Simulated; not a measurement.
# Te on Mg(0001), fcc start, 2x2 cell: photoemission fingerprints

Aim: how the adsorbate changes the work function, the valence spectrum and the core levels in Te on Mg(0001), fcc start, 2x2 cell.

Calculated with an electronic-structure code; DFT, PBE, plane-wave PAW, default files, scalar-relativistic, in the first sound run; inputs show where later runs differ.

This is a report of a sequence of runs, with most program output left out.

## Step 1: Starting point

The cell holds 4 atoms: 4 Mg. Its edges and angles: a = 3.190 Å, b = 3.190 Å, c = 22.785 Å, α = 90.0°, β = 90.0°, γ = 60.0°. It derives from Mg. Vacuum lies along c.

## Step 2: The clean face

The clean face is the reference for what the added atoms change.

Contents of input.yaml:

```yaml
crystal:
  lattice:
    - [3.19, 0.0, 0.0]
    - [1.595, 2.7626210381, 0.0]
    - [0.0, 0.0, 22.785]
  atoms:
    - { symbol: Mg, position: [0.0, 0.0, 0.670836076] }
    - { symbol: Mg, position: [0.666666667, 0.666666667, 0.556945359] }
    - { symbol: Mg, position: [0.0, 0.0, 0.443054641] }
    - { symbol: Mg, position: [0.666666667, 0.666666667, 0.329163924] }
kpoints:
  mp_grid: { grid: [18, 18, 1] }
scf:
  occupations: { method: fermi_dirac, width: 0.05 }
  n_extra_bands: 12
hamiltonian:
  xc: pbe
  pseudopotentials: { kind: paw }
output:
  forces: true
  write_potential: true
  volumetric_format: []
  dos:
    projected: true
    de: 0.05
    e_range: [-30, 12]
    method: { smearing: { sigma: 0.1, scheme: gaussian } }
efield:
  axis: 3
  dipole_correction: true
relax:
  f_tol: 0.03
  max_steps: 50
  constraints: [{ sites: [2, 3] }]
```

On the command line:

```console
$ dft run input.yaml --threads 8 --pin off --max-ram 20480MiB --backend cpu --events-out ev --progress --plain --runs-dir out
```

Run time: 2 s. Hardware: 8 threads of AMD EPYC 9B45 (Zen 5), shared host; peak memory 0.76 GiB.

The steps of the relaxation:

| step | energy less that of the first step (eV) | largest force component (eV/Å) |
| --- | --- | --- |
| 1 | 0.0000 | 0.0497 |
| 2 | -0.0009 | 0.0137 |

Forces are held to the 6 operations that the run works with; a distortion that breaks them can't arise in this run.

The atoms that moved most (Å):

| atom | dx | dy | dz | length |
| --- | --- | --- | --- | --- |
| Mg1 | 0.000 | 0.000 | 0.030 | 0.030 |

Numbers from this step:

| Item | Value |
| --- | --- |
| free energy | -7694.6103 eV |
| energy at zero smearing | -7694.6021 eV |
| smearing term TS | 0.01646 eV |
| Fermi energy | 0.5929 eV |
| symmetry operations | 6 |
| zero of energy | Fermi level |
| share of occupied states in no projected shell | 0.2667 of the occupied states in the window |
| DOS at the Fermi level | 2.031 states/eV/cell |
| work function, upper face | 3.757 eV |
| work function, lower face | 3.760 eV |

This run's widths, added to any smearing of the DOS itself: Gaussian 0.45 eV, Lorentzian 0.1 eV plus 0.05 an eV of depth. Intensity against binding energy, zero at the Fermi level; values in % of the maximum within 13 eV:

| binding energy (eV) | 21.2 eV | 100 eV | 250 eV | 1486.7 eV | 9251.7 eV |
| --- | --- | --- | --- | --- | --- |
| -1.0 | 1.91 | 2.09 | 1.92 | 1.69 | 1.64 |
| -0.5 | 4.49 | 5.17 | 4.53 | 3.67 | 3.46 |
| 0.0 | 40.0 | 49.4 | 40.6 | 28.7 | 25.9 |
| 0.5 | 75.7 | 91.5 | 76.7 | 56.7 | 51.9 |
| 1.0 | 89.8 | 99.5 | 90.4 | 78.0 | 75.0 |
| 1.5 | 89.3 | 93.0 | 89.6 | 85.1 | 84.0 |
| 2.0 | 98.1 | 98.5 | 98.1 | 97.4 | 97.2 |
| 2.5 | 91.3 | 90.2 | 91.3 | 92.6 | 92.9 |
| 3.0 | 83.4 | 81.8 | 83.3 | 85.4 | 85.8 |
| 3.5 | 78.8 | 76.7 | 78.7 | 81.4 | 82.1 |
| 4.0 | 75.0 | 72.5 | 74.8 | 78.0 | 78.7 |
| 4.5 | 65.0 | 62.1 | 64.7 | 68.0 | 68.8 |
| 5.0 | 53.1 | 50.0 | 52.8 | 56.0 | 56.8 |
| 5.5 | 46.1 | 43.1 | 45.8 | 48.8 | 49.5 |
| 6.0 | 31.2 | 28.6 | 30.9 | 33.3 | 33.8 |
| 6.5 | 17.5 | 15.9 | 17.3 | 18.8 | 19.1 |
| 7.0 | 5.73 | 5.25 | 5.67 | 6.10 | 6.20 |
| 7.5 | 2.47 | 2.31 | 2.45 | 2.61 | 2.64 |
| 8.0 | 1.54 | 1.45 | 1.53 | 1.61 | 1.63 |

The planar mean, electrostatic potential oscillates, so the rows of the table below give means over windows of 1 Å about each position, cut where the curve ends. Its maxima inside the range that stand out by 2 % of the span (Å: eV): 8.8: 0.937, 11.4: 0.989, 14.0: 1.01. Its minima: 7.5: -11.8, 10.1: -11.8, 12.7: -11.8, 15.4: -11.8.

From the Fermi level. The planar mean, electrostatic potential by z; means over each step:

| z (Å) | planar mean, electrostatic potential (eV) |
| --- | --- |
| 0 | 3.76 |
| 1 | 3.76 |
| 2 | 3.76 |
| 3 | 3.76 |
| 4 | 3.74 |
| 5 | 3.58 |
| 6 | 2.24 |
| 7 | -5.64 |
| 8 | -5.54 |
| 9 | -0.170 |
| 10 | -8.98 |
| 11 | -1.23 |
| 12 | -3.26 |
| 13 | -7.61 |
| 14 | 0.309 |
| 15 | -7.57 |
| 16 | -3.40 |
| 17 | 2.72 |
| 18 | 3.64 |
| 19 | 3.75 |
| 20 | 3.76 |
| 21 | 3.76 |
| 22 | 3.76 |

Recipe: projected DOS times atomic cross section and asymmetry factor (unpolarised light, 54.7° from the beam), occupied states only, Fermi edge at 20 K, a Lorentzian width of 0.1 eV growing by 0.05 eV per eV of binding energy, and a resolution of 0.45 eV. Each atom is damped by exp[−depth/(λ cos θ)], θ = 30° from the normal, λ from the universal curve. Curves are cut 10 eV under the photon energy, above any shell that the free atom's threshold puts out of reach, or at the lower edge of the window: 8.3 eV at 21.2 eV, 8.3 eV at 100 eV, 8.3 eV at 250 eV, 8.3 eV at 1486.7 eV and 8.3 eV at 9251.7 eV. Matrix elements of the solid and inelastic losses aren't modelled, nor non-dipole terms, which matter above 3 keV.

How the area divides among the shells (%):

| shell | 21.2 eV | 100 eV | 250 eV | 1486.7 eV | 9251.7 eV |
| --- | --- | --- | --- | --- | --- |
| Mg 3s | 89.7 | 83.3 | 89.2 | 97.5 | 99.6 |
| Mg 3p* | 10.3 | 16.7 | 10.8 | 2.5 | 0.4 |

Cross sections used, in Mb an electron:

| shell | 21.2 eV | 100 eV | 250 eV | 1486.7 eV | 9251.7 eV |
| --- | --- | --- | --- | --- | --- |
| Mg 3s | 0.12 | 0.029 | 0.0069 | 1.8e-4 | 1.4e-6 |
| Mg 3p* | 0.039 | 0.016 | 0.0023 | 1.3e-5 | 1.7e-8 |

At the Fermi level the DOS is 2.03 states/eV a cell.

## Step 3: Relaxing the atoms

System of this step: Mg16Te. The cell holds 17 atoms: 1 Te and 16 Mg. Its edges and angles: a = 6.380 Å, b = 6.380 Å, c = 24.535 Å, α = 90.0°, β = 90.0°, γ = 60.0°. It derives from Mg. How the cell was made: adsorbate; added: Te; site: fcc; coverage 0.25 monolayer; cell: 2x2; on one face. Regions: ad, 1 atom (1 Te); L1, 4 atoms (4 Mg); L2, 4 atoms (4 Mg); L3, 4 atoms (4 Mg); rest, 4 atoms (4 Mg). Vacuum lies along c.

Levels and vacuum steps follow bond lengths, so the atoms are relaxed first. 8 atoms are held to stand for the bulk. A dipole correction cancels the field between unlike faces.

Contents of input.yaml:

```yaml
crystal:
  lattice:
    - [6.38, 0.0, 0.0]
    - [3.19, 5.5252420761, 0.0]
    - [0.0, 0.0, 24.535]
  atoms:
    - { symbol: Te, position: [0.167246008, 0.166666667, 0.694314245] }
    - { symbol: Mg, position: [0.0, 0.0, 0.622987569] }
    - { symbol: Mg, position: [0.5, 0.0, 0.622987569] }
    - { symbol: Mg, position: [0.0, 0.5, 0.622987569] }
    - { symbol: Mg, position: [0.5, 0.5, 0.622987569] }
    - { symbol: Mg, position: [0.833333333, 0.333333333, 0.517220298] }
    - { symbol: Mg, position: [0.333333333, 0.333333333, 0.517220298] }
    - { symbol: Mg, position: [0.833333333, 0.833333333, 0.517220298] }
    - { symbol: Mg, position: [0.333333333, 0.833333333, 0.517220298] }
    - { symbol: Mg, position: [0.0, 0.0, 0.411453026] }
    - { symbol: Mg, position: [0.5, 0.0, 0.411453026] }
    - { symbol: Mg, position: [0.0, 0.5, 0.411453026] }
    - { symbol: Mg, position: [0.5, 0.5, 0.411453026] }
    - { symbol: Mg, position: [0.833333333, 0.333333333, 0.305685755] }
    - { symbol: Mg, position: [0.333333333, 0.333333333, 0.305685755] }
    - { symbol: Mg, position: [0.833333333, 0.833333333, 0.305685755] }
    - { symbol: Mg, position: [0.333333333, 0.833333333, 0.305685755] }
kpoints:
  mp_grid: { grid: [6, 6, 1] }
scf:
  occupations: { method: fermi_dirac, width: 0.05 }
  n_extra_bands: 14
hamiltonian:
  xc: pbe
  pseudopotentials: { kind: paw }
output:
  forces: true
  write_potential: true
  volumetric_format: []
efield:
  axis: 3
  dipole_correction: true
relax:
  f_tol: 0.03
  max_steps: 45
  constraints: [{ sites: [9, 10, 11, 12, 13, 14, 15, 16] }]
```

Elapsed: 35 s, on 8 threads; peak memory 3.7 GiB.

The steps of the relaxation:

| step | energy less that of the first step (eV) | largest force component (eV/Å) |
| --- | --- | --- |
| 1 | 0.0000 | 3.3232 |
| 2 | -0.5176 | 0.3894 |
| 3 | -0.5380 | 0.3118 |
| 4 | -0.5478 | 0.0362 |
| 5 | -0.5485 | 0.0033 |

The atoms that moved most (Å):

| atom | dx | dy | dz | length |
| --- | --- | --- | --- | --- |
| Te1 | -0.003 | 0.000 | 0.340 | 0.340 |
| Mg5 | 0.000 | 0.000 | -0.091 | 0.091 |
| Mg3 | 0.036 | -0.020 | 0.026 | 0.049 |
| Mg4 | 0.000 | 0.041 | 0.026 | 0.049 |
| Mg2 | -0.035 | -0.020 | 0.026 | 0.049 |
| Mg6 | 0.010 | -0.006 | -0.015 | 0.019 |
| Mg9 | 0.000 | 0.012 | -0.015 | 0.019 |
| Mg7 | -0.010 | -0.006 | -0.015 | 0.019 |

The relaxed structure:

```cif
data_structure
_symmetry_space_group_name_H-M 'P 1'
_symmetry_Int_Tables_number 1
_cell_length_a 6.3800
_cell_length_b 6.3800
_cell_length_c 24.5350
_cell_angle_alpha 90.000
_cell_angle_beta 90.000
_cell_angle_gamma 60.000
_cell_volume 864.88
loop_
_atom_site_label
_atom_site_type_symbol
_atom_site_fract_x
_atom_site_fract_y
_atom_site_fract_z
_atom_site_occupancy
Te1 Te 0.16674 0.16667 0.70817 1
Mg2 Mg 0.99632 0.99630 0.62406 1
Mg3 Mg 0.50744 0.99629 0.62405 1
Mg4 Mg 0.99632 0.50740 0.62406 1
Mg5 Mg 0.50002 0.50000 0.61928 1
Mg6 Mg 0.83545 0.33228 0.51660 1
Mg7 Mg 0.33228 0.33228 0.51659 1
Mg8 Mg 0.83335 0.83333 0.51788 1
Mg9 Mg 0.33228 0.83545 0.51659 1
Mg10 Mg 0.00000 0.00000 0.41145 1
Mg11 Mg 0.50000 0.00000 0.41145 1
Mg12 Mg 0.00000 0.50000 0.41145 1
Mg13 Mg 0.50000 0.50000 0.41145 1
Mg14 Mg 0.83333 0.33333 0.30569 1
Mg15 Mg 0.33333 0.33333 0.30569 1
Mg16 Mg 0.83333 0.83333 0.30569 1
Mg17 Mg 0.33333 0.83333 0.30569 1
```

This step gave:

- free energy: -37759.6955 eV
- energy at zero smearing: -37759.6607 eV
- smearing term TS: 0.06946 eV
- Fermi energy: 0.5088 eV
- symmetry operations: 1
- work function, upper face: 4.675 eV
- work function, lower face: 3.735 eV

The relaxation ends 32 meV an atom lower, with a largest force component of 0.0033 eV/Å on the free atoms. Between step 2 and this run (17 atoms) the value for the work function, upper face moves from 3.76 eV to 4.67 eV (+24 %).

## Step 4: Bands by layer

The main run: bands along the zone's path, each state's share in the top and middle regions, the DOS and the planar potential. The cell holds 4 small cells, so the bands are unfolded.

Contents of input.yaml:

```yaml
crystal:
  lattice:
    - [6.38, 0.0, 0.0]
    - [3.19, 5.5252420761, 0.0]
    - [0.0, 0.0, 24.535]
  atoms:
    - { symbol: Te, position: [0.1667408894, 0.1666670626, 0.708174298] }
    - { symbol: Mg, position: [-0.003675846, -0.0036958535, 0.6240618576] }
    - { symbol: Mg, position: [0.5074353381, -0.0037079136, 0.6240498029] }
    - { symbol: Mg, position: [-0.0036817461, 0.5074030193, 0.6240556632] }
    - { symbol: Mg, position: [0.5000157297, 0.5000002339, 0.6192781069] }
    - { symbol: Mg, position: [0.8354517781, 0.3322778277, 0.5165954838] }
    - { symbol: Mg, position: [0.3322844233, 0.3322769861, 0.5165936698] }
    - { symbol: Mg, position: [0.8333469459, 0.8333334142, 0.5178791816] }
    - { symbol: Mg, position: [0.3322848878, 0.8354450942, 0.5165945828] }
    - { symbol: Mg, position: [0.0, 0.0, 0.411453026] }
    - { symbol: Mg, position: [0.5, 0.0, 0.411453026] }
    - { symbol: Mg, position: [0.0, 0.5, 0.411453026] }
    - { symbol: Mg, position: [0.5, 0.5, 0.411453026] }
    - { symbol: Mg, position: [0.833333333, 0.333333333, 0.305685755] }
    - { symbol: Mg, position: [0.333333333, 0.333333333, 0.305685755] }
    - { symbol: Mg, position: [0.833333333, 0.833333333, 0.305685755] }
    - { symbol: Mg, position: [0.333333333, 0.833333333, 0.305685755] }
kpoints:
  mp_grid: { grid: [6, 6, 1] }
scf:
  occupations: { method: fermi_dirac, width: 0.05 }
  n_extra_bands: 25
hamiltonian:
  xc: pbe
  pseudopotentials: { kind: paw }
output:
  forces: true
  write_potential: true
  volumetric_format: []
  dos:
    projected:
      site_lists:
        adsorbate: [0]
        layer_1: [1, 2, 3, 4]
        layer_2: [5, 6, 7, 8]
        layer_3: [9, 10, 11, 12]
        other_layers: [13, 14, 15, 16]
    de: 0.05
    e_range: [-30, 12]
    method: { smearing: { sigma: 0.15, scheme: gaussian } }
  eigenstates:
    kpoints:
      - [0.33333333, -0.33333333, 0.0]
      - [0.25, -0.375, 0.0]
      - [0.16666667, -0.41666667, 0.0]
      - [0.08333333, -0.45833333, 0.0]
      - [0.0, 0.5, 0.0]
      - [-0.08333333, 0.45833333, 0.0]
      # [... 29 more points ...]
      - [0.25, 0.5, 0.0]
      - [0.29166667, -0.41666667, 0.0]
    e_range: [-8.0, 4.0]
    unfold:
      supercell_matrix: [[2, 0, 0], [0, 2, 0], [0, 0, 1]]
      layers:
        axis: 3
        edges: [0.142653, 0.43001, 0.43011, 0.570866, 0.570966, 0.871206]
efield:
  axis: 3
  dipole_correction: true
```

Wall time 35 s (8 threads); peak memory 5.4 GiB.

This step gave:

```yaml
fermi_energy: 0.5022 eV
share_of_occupied_states_in_no_projected_shell: 0.2144 of the occupied states in the window
dos_at_the_fermi_level: 8.470 states/eV/cell
```

A(k,E), total over k along the path and E. Zero: Fermi level.

Ten even steps from '_' (0.0 eV⁻¹) to '@' (4.0 eV⁻¹), each cell a mean:
```
========##==::..____..--==----______..--::..--..::....====++
++##--%%++..__::..________________::::::..------========++==
++::####==......::::__________..::..__--==::..--::----==--++
--====++....______..------::--::______..==----......__::----
--++**::....::..________....________....--==--::..::++####--
@@%%++::::____....______________..::::__..--::++++++::::==@@
%%##::__..::......::..________..::____..------::::..::--**%%
%%--::::....::____..::......::..__........::==::::--******@@
..==::::..__..::..__....::::..__..::::..__::==##**++--##++..
__::--....::____..::..______..::::____..::..--==**##@@--____
..::----::..--::____..........____::::....::--**++==..__....
____----::..__..----::......::----::....----++--::......____
______==::::--______::------::..____::--..==::______________
______..==::__--..________________--::__==::________________
________::==::__----__________::--..__----__________________
__________::--::____--==--==--..__..----____________________
____________--::--..____________::--::..____________________
______________==::--==::....====::--::______________________
________________::--__::----..::==..________________________
__________________..--====--==::____________________________
____________________________________________________________
____________________________________________________________
```
Columns: k along the path (Å⁻¹) from 0 to 3.11; rows upwards: E (eV) from -7.7 to 3.18.

A(k,E), top over k along the path and E. Zero: Fermi level.

Values in eV⁻¹, 12 rows by 16 columns, each cell a mean:
```
0.57 0.54 0.54 0.22 0.15 0.15 0.25 0.19 0.10 0.18 0.30 0.31 0.33 0.30 0.40 0.52
0.38 0.56 0.26 0.12 0.19 0.22 0.17 0.22 0.25 0.13 0.26 0.31 0.30 0.30 0.39 0.40
0.71 0.53 0.21 0.22 0.11 0.11 0.18 0.12 0.06 0.17 0.22 0.38 0.33 0.40 0.51 0.71
0.76 0.30 0.20 0.15 0.18 0.15 0.08 0.12 0.20 0.15 0.21 0.33 0.32 0.26 0.40 0.76
0.47 0.38 0.25 0.18 0.16 0.19 0.25 0.22 0.16 0.21 0.19 0.29 0.54 0.57 0.59 0.52
0.46 0.38 0.32 0.39 0.20 0.19 0.19 0.19 0.19 0.24 0.30 0.42 0.54 0.65 0.52 0.44
0.11 0.46 0.40 0.21 0.31 0.33 0.38 0.37 0.36 0.26 0.39 0.59 0.59 0.41 0.31 0.14
0.08 0.09 0.36 0.30 0.33 0.07 0.03 0.03 0.17 0.33 0.37 0.19 0.02 0.03 0.07 0.07
0.03 0.02 0.11 0.33 0.19 0.28 0.29 0.30 0.20 0.29 0.23 0.04 0.02 0.02 0.01 0.03
0.01 0.01 0.01 0.09 0.27 0.31 0.28 0.29 0.30 0.19 0.05 0.01 0.01 0.01 0.01 0.01
0.00 0.00 0.00 0.00 0.05 0.12 0.13 0.12 0.12 0.01 0.01 0.00 0.00 0.00 0.00 0.00
0.00 0.00 0.00 0.00 0.00 0.01 0.01 0.01 0.00 0.00 0.00 0.00 0.00 0.00 0.00 0.00
```
Columns: k along the path (Å⁻¹) from 0 to 3.11; rows upwards: E (eV) from -7.7 to 3.18.

A(k,E), middle over k along the path and E. Zero: Fermi level.

Values in eV⁻¹, 12 rows by 16 columns, each cell a mean:
```
0.68 0.57 0.74 0.17 0.07 0.06 0.12 0.11 0.03 0.14 0.29 0.27 0.27 0.27 0.43 0.58
0.53 0.75 0.50 0.09 0.11 0.14 0.10 0.12 0.15 0.09 0.38 0.33 0.27 0.28 0.45 0.57
0.59 0.74 0.14 0.19 0.10 0.06 0.11 0.08 0.04 0.15 0.28 0.49 0.39 0.47 0.65 0.66
1.43 0.34 0.17 0.11 0.15 0.12 0.05 0.07 0.17 0.13 0.15 0.39 0.39 0.29 0.34 1.15
0.43 0.28 0.17 0.12 0.13 0.15 0.23 0.20 0.13 0.14 0.11 0.36 0.56 0.49 0.95 0.75
0.12 0.33 0.21 0.20 0.08 0.10 0.08 0.09 0.10 0.13 0.19 0.25 0.83 0.97 0.38 0.03
0.01 0.33 0.23 0.15 0.18 0.20 0.23 0.22 0.19 0.14 0.26 0.32 0.20 0.05 0.02 0.01
0.00 0.03 0.36 0.20 0.27 0.04 0.02 0.02 0.13 0.27 0.20 0.30 0.01 0.01 0.01 0.00
0.00 0.00 0.25 0.37 0.13 0.28 0.28 0.29 0.19 0.19 0.44 0.04 0.00 0.00 0.00 0.00
0.00 0.00 0.01 0.29 0.46 0.24 0.23 0.23 0.25 0.52 0.11 0.00 0.00 0.00 0.00 0.00
0.00 0.00 0.00 0.01 0.23 0.52 0.51 0.51 0.51 0.04 0.00 0.00 0.00 0.00 0.00 0.00
0.00 0.00 0.00 0.00 0.01 0.02 0.03 0.03 0.01 0.00 0.00 0.00 0.00 0.00 0.00 0.00
```
Columns: k along the path (Å⁻¹) from 0 to 3.11; rows upwards: E (eV) from -7.7 to 3.18.

A(k,E), bottom over k along the path and E. Zero: Fermi level.

Ten even steps from '0' (0.00 eV⁻¹) to '9' (2.00 eV⁻¹), each cell a mean:
```
333373210013332000132121221434
453741021000000002221234544343
427631012200000121024213123324
244311000023323200013331110222
234201110000110000012531114662
974120001000000001101323442139
752012111100000110012221111267
521211200111111100111231136656
021110121011220012210146653630
012011001210001220011124566100
002210210001111001210124210000
001211012211001221002230000000
000221200012321000121300000000
000031021000000002103100000000
000013102200000121032000000000
000001220023232101320000000000
000000213100000023210000000000
000000032342114412100000000000
000000002202321130000000000000
000000000123333200000000000000
000000000000000000000000000000
000000000000000000000000000000
```
Columns: k along the path (Å⁻¹) from 0 to 3.11; rows upwards: E (eV) from -7.7 to 3.18.

Peaks of A(k,E) at the labelled points: for each region the eleven nearest the zero at most, each over 6 % of that point's highest, less those above the energy where the solved bands run out; weight and spread sum the levels within three half widths or 0.3 eV, so near peaks share levels. Peaks of the spectral function, the first 40 of 124 rows:

| point | weight on | E (eV) | A (1/eV) | weight near the peak | rms spread of levels (eV) |
| --- | --- | --- | --- | --- | --- |
| K | total | -2.04 | 2.027 | 0.421 | 0.088 |
| K | total | -0.76 | 1.87 | 0.99 | 0.136 |
| K | total | -0.72 | 1.87 | 0.99 | 0.136 |
| K | total | -0.46 | 5.108 | 3.272 | 0.127 |
| K | total | -0.28 | 13.17 | 3.103 | 0.092 |
| K | total | 0.38 | 13.72 | 2.479 | 0.022 |
| K | total | 0.9 | 1.33 | 0.401 | 0.084 |
| K | total | 1.08 | 2.049 | 1.129 | 0.148 |
| K | total | 1.3 | 4.821 | 0.983 | 0.099 |
| K | total | 2.24 | 9.244 | 2.119 | 0.051 |
| K | total | 2.98 | 6.317 | 1.081 | 0.017 |
| K | top | -2.04 | 1.976 | 0.413 | 0.088 |
| K | top | -1.82 | 0.69 | 0.413 | 0.088 |
| K | top | -0.76 | 1.399 | 0.529 | 0.142 |
| K | top | -0.46 | 1.574 | 0.525 | 0.168 |
| K | top | -0.28 | 1.055 | 0.39 | 0.103 |
| K | top | 0.38 | 3.948 | 0.739 | 0.024 |
| K | top | 0.9 | 0.845 | 0.247 | 0.087 |
| K | top | 1.08 | 1.016 | 0.459 | 0.165 |
| K | top | 1.3 | 1.427 | 0.348 | 0.111 |
| K | top | 2.26 | 2.406 | 0.503 | 0.056 |
| K | top | 2.98 | 1.904 | 0.332 | 0.018 |
| K | middle | -0.7 | 0.425 | 0.331 | 0.098 |
| K | middle | -0.46 | 2.301 | 1.539 | 0.102 |
| K | middle | -0.28 | 6.888 | 1.507 | 0.086 |
| K | middle | 0.38 | 2.49 | 0.454 | 0.023 |
| K | middle | 1.08 | 0.615 | 0.337 | 0.127 |
| K | middle | 1.3 | 1.564 | 0.315 | 0.098 |
| K | middle | 2.24 | 3.539 | 0.778 | 0.047 |
| K | middle | 2.98 | 1.877 | 0.319 | 0.016 |
| K | bottom | -0.46 | 1.23 | 1.205 | 0.083 |
| K | bottom | -0.28 | 5.215 | 1.203 | 0.08 |
| K | bottom | -0.18 | 3.138 | 1.203 | 0.08 |
| K | bottom | 0.38 | 7.279 | 1.285 | 0.02 |
| K | bottom | 1.3 | 1.83 | 0.319 | 0.076 |
| K | bottom | 2.22 | 3.966 | 0.836 | 0.048 |
| K | bottom | 2.98 | 2.533 | 0.429 | 0.015 |
| Γ | total | -4.52 | 5.974 | 0.958 | 0 |
| Γ | total | -2.88 | 4.946 | 0.799 | 0 |
| Γ | total | -2.4 | 0.778 | 0.409 | 0.099 |

(Part 1 of 3 ends here.)

[Logs are printed without paths, hosts, clocks, repeated set-up lines and the standing remarks that a program may print on its own settings, such as how far it seeks lower states.]

[Hosts, paths, dates, database ids (printed as entryN), source tags and the programs' standing remarks are cut or masked in the printed files.]

[Maps of the electrostatic potential energy from the program leave out the sawtooth potential of an applied field or a dipole correction, so their vacuum need not be flat; work functions include it.]
